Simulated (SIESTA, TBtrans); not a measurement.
# Green-function transport: 13 atomic layers of AlP(001), P-terminated, between Pt(100) leads (relaxed at zero bias, lead layers held)

Which level of theory is enough for the transmission of 13 atomic layers of AlP(001), P-terminated, between Pt(100) leads (relaxed at zero bias, lead layers held)? The current runs along the third cell vector; the first and last atoms are layers of the leads.

Calculated with SIESTA 5.4.2 and TBtrans 5.4.2; PBE, numerical atomic orbitals (DZP), PseudoDojo norm-conserving files converted to PSML; other levels are named step by step, in the first sound run; inputs show where later runs differ.

## Step 1: The structure

The cell holds 39 atoms: 26 Pt, 7 P and 6 Al. Cell: a = 3.970 Å, b = 3.970 Å, c = 43.140 Å, α = 90.0°, β = 90.0°, γ = 90.0°. Regions: left electrode layer, 8 atoms (8 Pt); scattering region, 23 atoms (10 Pt, 7 P and 6 Al); right electrode layer, 8 atoms (8 Pt). The structure's axis is c.

## Step 2: Relaxing the channel

The cell was put together by a script, and a conductance hangs on how the channel binds, so the channel relaxes first, in a cell of fixed length. The input lists the atoms that are held; the electrode layers are among them, since they must match the electrode run.

File RELAX.fdf:

```
SystemLabel RELAX
NumberOfAtoms 39
NumberOfSpecies 3
%block ChemicalSpeciesLabel
  1 78 Pt
  2 15 P
  3 13 Al
%endblock ChemicalSpeciesLabel
LatticeConstant 1.0 Ang
%block LatticeVectors
  3.970000 0.000000 0.000000
  0.000000 3.970000 0.000000
  0.000000 0.000000 43.140422
%endblock LatticeVectors
AtomicCoordinatesFormat Ang
%block AtomicCoordinatesAndAtomicSpecies
  0.000000 0.000000 0.992500 1
  1.985000 1.985000 0.992500 1
  1.985000 0.000000 2.977500 1
  0.000000 1.985000 2.977500 1
  0.000000 0.000000 4.962500 1
  1.985000 1.985000 4.962500 1
  1.985000 0.000000 6.947500 1
  0.000000 1.985000 6.947500 1
  0.000000 0.000000 8.932500 1
  1.985000 1.985000 8.932500 1
  1.985000 0.000000 10.917500 1
  0.000000 1.985000 10.917500 1
  0.000000 0.000000 12.453688 2
  1.985000 0.000000 13.807692 3
  1.985000 1.985000 15.161696 2
  0.000000 1.985000 16.515700 3
  0.000000 0.000000 17.869703 2
  1.985000 0.000000 19.223707 3
  1.985000 1.985000 20.577711 2
  0.000000 1.985000 21.931715 3
  0.000000 0.000000 23.285718 2
  1.985000 0.000000 24.639722 3
  1.985000 1.985000 25.993726 2
  0.000000 1.985000 27.347730 3
  0.000000 0.000000 28.701733 2
  1.985000 0.000000 30.237922 1
  0.000000 1.985000 30.237922 1
  0.000000 0.000000 32.222922 1
  1.985000 1.985000 32.222922 1
  1.985000 0.000000 34.207922 1
  0.000000 1.985000 34.207922 1
  0.000000 0.000000 36.192922 1
  1.985000 1.985000 36.192922 1
  1.985000 0.000000 38.177922 1
  0.000000 1.985000 38.177922 1
  0.000000 0.000000 40.162922 1
  1.985000 1.985000 40.162922 1
  1.985000 0.000000 42.147922 1
  0.000000 1.985000 42.147922 1
%endblock AtomicCoordinatesAndAtomicSpecies
XC.Functional GGA
XC.Authors PBE
PAO.BasisSize DZP
PAO.EnergyShift 0.01 Ry
PAO.SplitNorm 0.15
Mesh.Cutoff 200 Ry
ElectronicTemperature 1200 K
Spin non-polarized
MaxSCFIterations 100
SCF.MustConverge false
SCF.DM.Tolerance 0.001
SCF.H.Tolerance 0.01 eV
SCF.Mixer.Method Pulay
SCF.Mixer.Weight 0.1
SCF.Mixer.History 8
WriteMullikenPop 1
%block kgrid.MonkhorstPack
  4 0 0 0.0
  0 4 0 0.0
  0 0 1 0.0
%endblock kgrid.MonkhorstPack
MD.TypeOfRun Broyden
MD.Steps 14
MD.MaxForceTol 0.1 eV/Ang
MD.MaxDispl 0.15 Ang
Geometry.Must.Converge false
WriteForces true
WriteMDXmol true
%block Geometry.Constraints
  atom [1 -- 8]
  atom [32 -- 39]
%endblock Geometry.Constraints
```

Command:

```
> OMP_NUM_THREADS=1 mpirun -n 8 siesta RELAX.fdf > relax.out
```

The program printed:

```text
[set-up: chosen lines alone; mixer, timer, moment and ruler lines and repeats of a warning are left out throughout]
                           *  WELCOME TO SIESTA  *
reinit: Reading from file RELAX.fdf
reinit: System Label: RELAX
Semicore shell(s) with  8 electrons included in the valence for Pt
%block PAO.Basis                 # Define Basis set
# WARNING: This information might be incomplete!
Pt                    5                    # Species label, number of l-shells
 n=5   0   1                         # n, l, Nzeta
   2.496
   1.000
 n=6   0   2                         # n, l, Nzeta
   6.393      4.658
   1.000      1.000
 n=5   1   1                         # n, l, Nzeta
   2.949
   1.000
 n=6   1   1                         # n, l, Nzeta
   6.393
   1.000
 n=5   2   2                         # n, l, Nzeta
   4.859      3.270
   1.000      1.000
P                     2                    # Species label, number of l-shells
 n=3   0   2                         # n, l, Nzeta
   4.859      3.414
   1.000      1.000
 n=3   1   2 P   1                   # n, l, Nzeta, Polarization, NzetaPol
   6.081      4.321
   1.000      1.000
Al                    2                    # Species label, number of l-shells
 n=3   0   2                         # n, l, Nzeta
   6.130      4.449
   1.000      1.000
 n=3   1   2 P   1                   # n, l, Nzeta, Polarization, NzetaPol
   7.969      5.883
   1.000      1.000
%endblock PAO.Basis
siesta: System type = bulk
initatomlists: Number of atoms, orbitals, and projectors:     39   663  1066
redata: Spin configuration                          = none
redata: Mesh Cutoff                                 =   200.0000 Ry
redata: Max. number of SCF Iter                     =      100
Total number of electrons:   521.000000
siesta: k-grid: Number of k-points = 11
  [ 1 -- 8 ]
  [ 32 -- 39 ]
                        Begin Broyden opt. move =      0
Attempting to read DM from file... Failed...
InitMesh: MESH = 36 x 36 x 384 = 497664
InitMesh: Mesh cutoff (required, used) =   200.000   218.976 Ry
[...]
iscf     Eharris(eV)        E_KS(eV)     FreeEng(eV)     dDmax    Ef(eV) dHmax(eV)
   scf:    1   -58722.459866   -82295.757761   -82297.274726  1.008168 -0.173825780.581350
   scf:    2  1113711.314494   273227.716534   273227.524907 72.481088-32.657304**********
   scf:    3    59126.019590   -50316.154569   -50316.698696 73.092959 -4.021419947.874153
   scf:    4   -12162.107541   -54792.295210   -54792.604212 33.551724 -3.415619**********
   scf:    5   -97527.789214   -79022.030921   -79022.535895  3.363052 -2.662365915.742591
   scf:    6   -87500.320762   -93521.847032   -93523.408364  0.594946 -1.472545188.171588
   scf:    7   -92321.446894   -93202.887218   -93204.458178  0.239187 -1.466989219.996060
   scf:    8   -92430.068813   -93695.364657   -93696.675791  0.333260 -2.038562146.671919
   scf:    9   -80403.342253   -90227.863749   -90228.991848  0.659337 -1.466995508.043794
   scf:   10   -94632.184015   -93962.447063   -93963.774994  0.372854 -2.611726 63.075553
   scf:   11   -93721.288278   -93862.426855   -93863.750912  0.081436 -2.570107101.587320
   scf:   12   -93995.109395   -94053.101787   -94054.560595  0.166143 -2.386032 17.390878
[... 124 or more further cycles, with the geometry moves between them ...]
   scf:    8   -94062.171790   -94066.425180   -94067.936812  0.037399 -2.828308  4.959676
   scf:    9   -94061.719685   -94065.680479   -94067.178295  0.027245 -2.838214  8.547307
   scf:   10   -94065.834617   -94066.817775   -94068.323018  0.019750 -2.828438  2.470917
   scf:   11   -94064.325210   -94066.255248   -94067.754185  0.016868 -2.827014  6.473824
   scf:   12   -94066.604022   -94066.914561   -94068.419094  0.012959 -2.819598  1.302195
   scf:   13   -94066.933690   -94066.942692   -94068.447482  0.002185 -2.818827  0.205045
   scf:   14   -94066.943180   -94066.943160   -94068.448059  0.000228 -2.818459  0.040241
   scf:   15   -94066.943158   -94066.943193   -94068.448074  0.000120 -2.818453  0.030515
   scf:   16   -94066.943215   -94066.943220   -94068.448064  0.000055 -2.818460  0.038435
   scf:   17   -94066.943178   -94066.943210   -94068.448089  0.000059 -2.818374  0.017030
   scf:   18   -94066.943167   -94066.943189   -94068.448094  0.000071 -2.818249  0.010947
   scf:   19   -94066.943198   -94066.943195   -94068.448097  0.000050 -2.818191  0.006013
SCF Convergence by DM+H criterion
max |DM_out - DM_in|         :     0.0000497359
max |H_out - H_in|      (eV) :     0.0060134524
SCF cycle converged after 19 iterations
[...]
siesta: E_KS(eV) =           -94066.9432
[...]
Max    0.081811    constrained
[...]
outcoor: Relaxed atomic coordinates (Ang):
[...]
siesta: Final energy (eV):
siesta:  Band Struct. =  -16007.627315
siesta:       Kinetic =   26950.100126
siesta:       Hartree =  522167.509203
siesta:         Edftu =       0.000000
siesta:       Eso     =       0.000000
siesta:    Ext. field =       0.000000
siesta:         Exch. =  -16285.287661
siesta:         Corr. =   -1085.266038
siesta:     Bulk bias =       0.000000
siesta:   Exch.-corr. =  -17370.553699
siesta:  Ion-electron =-1074646.320915
siesta:       Ion-ion =  448832.322091
siesta:       Ekinion =       0.000000
siesta: D3 dispersion =       0.000000
siesta:         Total =  -94066.943195
siesta:         Fermi =      -2.818191
[...]
WARNING: BASIS_ENTHALPY and BASIS_HARRIS_ENTHALPY files are deprecated. They will be removed in future releases.
[...]
Job completed
Job completed
```

Elapsed: 9.9 min, on 8 MPI ranks of Arm Neoverse V1, shared host; peak memory 1.8 GiB.

The steps of the relaxation:

```csv
step,energy less that of the first step (eV)
1,0.0000
2,-0.1764
3,-0.3398
4,-0.3606
5,-0.3689
```

The atoms that moved most (Å):

```csv
atom,dx,dy,dz,length
Pt12,0.000,0.000,0.118,0.118
Pt26,0.000,0.000,-0.113,0.113
P25,0.000,0.000,0.081,0.081
P13,0.000,0.000,-0.078,0.078
Pt11,0.000,0.000,0.053,0.053
Pt27,0.000,0.000,-0.053,0.053
Pt29,0.000,0.000,0.041,0.041
P23,0.000,0.000,0.039,0.039
```

The relaxed structure:

```xyz
39
Lattice="3.9700 0.0000 0.0000 0.0000 3.9700 0.0000 0.0000 0.0000 43.1404" Properties=species:S:1:pos:R:3 pbc="T T T"
Pt    0.0000    0.0000    0.9925
Pt    1.9850    1.9850    0.9925
Pt    1.9850    0.0000    2.9775
Pt    0.0000    1.9850    2.9775
Pt    0.0000    0.0000    4.9625
Pt    1.9850    1.9850    4.9625
Pt    1.9850    0.0000    6.9475
Pt    0.0000    1.9850    6.9475
Pt    0.0000    0.0000    8.9694
Pt    1.9850    1.9850    8.9005
Pt    1.9850    0.0000   10.9705
Pt    0.0000    1.9850   11.0357
P     0.0000    0.0000   12.3754
Al    1.9850    0.0000   13.7701
P     1.9850    1.9850   15.1229
Al    0.0000    1.9850   16.4970
P     0.0000    0.0000   17.8633
Al    1.9850    0.0000   19.2219
P     1.9850    1.9850   20.5776
Al    0.0000    1.9850   21.9332
P     0.0000    0.0000   23.2920
Al    1.9850    0.0000   24.6583
P     1.9850    1.9850   26.0326
Al    0.0000    1.9850   27.3855
P     0.0000    0.0000   28.7825
Pt    1.9850    0.0000   30.1247
Pt    0.0000    1.9850   30.1854
Pt    0.0000    0.0000   32.1925
Pt    1.9850    1.9850   32.2640
Pt    1.9850    0.0000   34.2253
Pt    0.0000    1.9850   34.2086
Pt    0.0000    0.0000   36.1929
Pt    1.9850    1.9850   36.1929
Pt    1.9850    0.0000   38.1779
Pt    0.0000    1.9850   38.1779
Pt    0.0000    0.0000   40.1629
Pt    1.9850    1.9850   40.1629
Pt    1.9850    0.0000   42.1479
Pt    0.0000    1.9850   42.1479
```

This step gave:

| Property | Result |
| --- | --- |
| free energy | -94068.4481 eV |
| Fermi energy | -2.818 eV |
| orbitals | 663 |
| largest force component on a free atom | 0.08181 eV/Å |
| geometry steps | 6 |

The path lists 5 of the run's 6 geometries; the energy of the last one is missing from the table. From the first geometry to the last the energy changes by -0.376 eV.

## Step 3: Bulk run of the lead

This step: PBE, numerical atomic orbitals (DZP), PseudoDojo norm-conserving files converted to PSML; periodic bulk run (SIESTA 5.4.2).

System of this step: principal layer of the lead. The cell holds 8 atoms: 8 Pt. Its edges and angles: a = 3.970 Å, b = 3.970 Å, c = 7.940 Å, α = 90.0°, β = 90.0°, γ = 90.0°. The structure's axis is c.

The half-infinite leads enter through self-energies, which come from the Hamiltonian of one bulk principal layer. This run also gives the lead's Fermi level, to which the junction is matched.

File ELEC.fdf:

```
SystemLabel ELEC
NumberOfAtoms 8
NumberOfSpecies 3
%block ChemicalSpeciesLabel
  1 78 Pt
  2 15 P
  3 13 Al
%endblock ChemicalSpeciesLabel
LatticeConstant 1.0 Ang
%block LatticeVectors
  3.970000 0.000000 0.000000
  0.000000 3.970000 0.000000
  0.000000 0.000000 7.940000
%endblock LatticeVectors
AtomicCoordinatesFormat Ang
%block AtomicCoordinatesAndAtomicSpecies
  0.000000 0.000000 0.992500 1
  1.985000 1.985000 0.992500 1
  1.985000 0.000000 2.977500 1
  0.000000 1.985000 2.977500 1
  0.000000 0.000000 4.962500 1
  1.985000 1.985000 4.962500 1
  1.985000 0.000000 6.947500 1
  0.000000 1.985000 6.947500 1
%endblock AtomicCoordinatesAndAtomicSpecies
XC.Functional GGA
XC.Authors PBE
PAO.BasisSize DZP
PAO.EnergyShift 0.01 Ry
PAO.SplitNorm 0.15
Mesh.Cutoff 300 Ry
ElectronicTemperature 300 K
Spin non-polarized
MaxSCFIterations 200
SCF.MustConverge true
SCF.DM.Tolerance 0.0001
SCF.H.Tolerance 0.001 eV
SCF.Mixer.Method Pulay
SCF.Mixer.Weight 0.05
SCF.Mixer.History 10
WriteMullikenPop 1
%block kgrid.MonkhorstPack
  8 0 0 0.0
  0 8 0 0.0
  0 0 12 0.0
%endblock kgrid.MonkhorstPack
Diag.ParallelOverK true
TS.HS.Save true
TS.DE.Save true
```

Command:

```
> OMP_NUM_THREADS=1 mpirun -n 8 siesta ELEC.fdf > periodic.lead.out
```

The program printed:

```text
[set-up: chosen lines alone; mixer, timer, moment and ruler lines and repeats of a warning are left out throughout]
                           *  WELCOME TO SIESTA  *
reinit: Reading from file ELEC.fdf
reinit: System Label: ELEC
Semicore shell(s) with  8 electrons included in the valence for Pt
%block PAO.Basis                 # Define Basis set
# WARNING: This information might be incomplete!
Pt                    5                    # Species label, number of l-shells
 n=5   0   1                         # n, l, Nzeta
   2.496
   1.000
 n=6   0   2                         # n, l, Nzeta
   6.393      4.658
   1.000      1.000
 n=5   1   1                         # n, l, Nzeta
   2.949
   1.000
 n=6   1   1                         # n, l, Nzeta
   6.393
   1.000
 n=5   2   2                         # n, l, Nzeta
   4.859      3.270
   1.000      1.000
P                     2                    # Species label, number of l-shells
 n=3   0   2                         # n, l, Nzeta
   4.859      3.414
   1.000      1.000
 n=3   1   2 P   1                   # n, l, Nzeta, Polarization, NzetaPol
   6.081      4.321
   1.000      1.000
Al                    2                    # Species label, number of l-shells
 n=3   0   2                         # n, l, Nzeta
   6.130      4.449
   1.000      1.000
 n=3   1   2 P   1                   # n, l, Nzeta, Polarization, NzetaPol
   7.969      5.883
   1.000      1.000
%endblock PAO.Basis
siesta: System type = bulk
initatomlists: Number of atoms, orbitals, and projectors:      8   152   256
redata: Spin configuration                          = none
redata: Mesh Cutoff                                 =   300.0000 Ry
redata: Max. number of SCF Iter                     =      200
Total number of electrons:   144.000000
siesta: k-grid: Number of k-points = 424
Attempting to read DM from file... Failed...
InitMesh: MESH = 48 x 48 x 90 = 207360
InitMesh: Mesh cutoff (required, used) =   300.000   355.096 Ry
[...]
iscf     Eharris(eV)        E_KS(eV)     FreeEng(eV)     dDmax    Ef(eV) dHmax(eV)
   scf:    1   -28371.127373   -28402.120645   -28402.149347  1.024533  0.466691  9.488851
   scf:    2   -28409.007988   -28405.614736   -28405.644278  0.077536  0.211273  8.510720
   scf:    3   -28426.274392   -28419.865586   -28419.902505  0.588561 -2.044163  0.101860
   scf:    4   -28419.871325   -28419.872344   -28419.909075  0.014690 -1.982768  0.155258
   scf:    5   -28419.874592   -28419.873744   -28419.911260  0.011533 -2.054573  0.011317
   scf:    6   -28419.873745   -28419.873745   -28419.911264  0.000118 -2.055221  0.009503
   scf:    7   -28419.873738   -28419.873744   -28419.911273  0.000676 -2.060501  0.000355
mix: Pulay -- inversion failed, > SVD [rank/size] 3 / 6
   scf:    8   -28419.873744   -28419.873744   -28419.911273  0.000019 -2.060435  0.000077
SCF Convergence by DM+H criterion
max |DM_out - DM_in|         :     0.0000192685
max |H_out - H_in|      (eV) :     0.0000774601
SCF cycle converged after 8 iterations
[...]
siesta: E_KS(eV) =           -28419.8737
[...]
Max    0.005025    constrained
[...]
siesta: Final energy (eV):
siesta:  Band Struct. =   -4672.665857
siesta:       Kinetic =    8100.713363
siesta:       Hartree =    4254.473955
siesta:         Edftu =       0.000000
siesta:       Eso     =       0.000000
siesta:    Ext. field =       0.000000
siesta:         Exch. =   -4855.865259
siesta:         Corr. =    -313.940213
siesta:     Bulk bias =       0.000000
siesta:   Exch.-corr. =   -5169.805471
siesta:  Ion-electron =  -17576.542011
siesta:       Ion-ion =  -18028.713579
siesta:       Ekinion =       0.000000
siesta: D3 dispersion =       0.000000
siesta:         Total =  -28419.873744
siesta:         Fermi =      -2.060435
[...]
WARNING: BASIS_ENTHALPY and BASIS_HARRIS_ENTHALPY files are deprecated. They will be removed in future releases.
[...]
Mulliken Atomic Populations:
Atom #   charge [q] valence [e]  Species
     1     0.000000   18.000000  Pt
     2    -0.000000   18.000000  Pt
     3     0.000000   18.000000  Pt
     4    -0.000000   18.000000  Pt
     5     0.000000   18.000000  Pt
     6    -0.000000   18.000000  Pt
     7     0.000000   18.000000  Pt
     8    -0.000000   18.000000  Pt
--------------------
 Total     0.000000
[...]
Job completed
Job completed
```

Wall time 13 s (8 MPI ranks); peak memory 1.5 GiB.

Numbers from this step:

* free energy: -28419.9113 eV
* Fermi energy: -2.060 eV
* orbitals: 152
* largest coupling past the next principal layer: 0 eV

SIESTA lists orbital radii in bohr. The longest on the lead's atoms, 6.39 bohr, is 3.38 Å, so two such orbitals overlap up to 6.77 Å; the nearest atoms of layers two apart are 10.12 Å apart. The projectors of the pseudopotentials let the Hamiltonian reach a little farther than the overlap.

The open system couples each principal layer to its neighbours alone. The stored Hamiltonian has no element past the next layer.

(Continued in part 2 of 3.)

[Logs are printed without paths, hosts, clocks, repeated set-up lines and the standing remarks that a program may print on its own settings, such as how far it seeks lower states.]

[Hosts, paths, dates, database ids (printed as entryN), source tags and the programs' standing remarks are cut or masked in the printed files.]

[The hand estimate by Mott's formula is printed only where it lies within 25 % of the full integral.]
